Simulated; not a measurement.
```xyz
7
Lattice="10.670 0.000 0.000 0.000 12.273 0.000 0.000 0.000 2.637" Properties=species:S:1:pos:R:3 subject="The perfect Ir wire along [110], 7 atoms a period" method="DFT PBE, plane waves, PAW; relaxation of a wire's period; PAW set soft_1 (and 1 further level or step)" program="unnamed code" settings_of_one_run="cutoff 420 eV, 1×1×30 k-mesh, Fermi-Dirac occupations, smearing width 0.05 eV, PAW set soft 1" cost="2 runs, 64 s in all on 4 threads of Arm Neoverse V1, shared host (the runs of this entry)" notes="Values taken over the cell’s volume include its vacuum. Spin-orbit coupling is left out. Spin-orbit coupling is left out, which matters for the bands of heavy atoms." cell_length_pbe="2.637 Å" ballistic_conductance_by_band_crossings_a_lower_bound_pbe="11 G₀"
Ir    5.335    3.530    0.000
Ir    5.335    6.136    0.000
Ir    3.463    4.787    1.319
Ir    3.463    7.486    1.319
Ir    7.207    4.787    1.319
Ir    7.207    7.486    1.319
Ir    5.335    8.743    0.000
```

[Logs are printed without paths, hosts, clocks, repeated set-up lines and the standing remarks that a program may print on its own settings, such as how far it seeks lower states.]

[Hosts, paths, dates, database ids (printed as entryN), source tags and the programs' standing remarks are cut or masked in the printed files.]
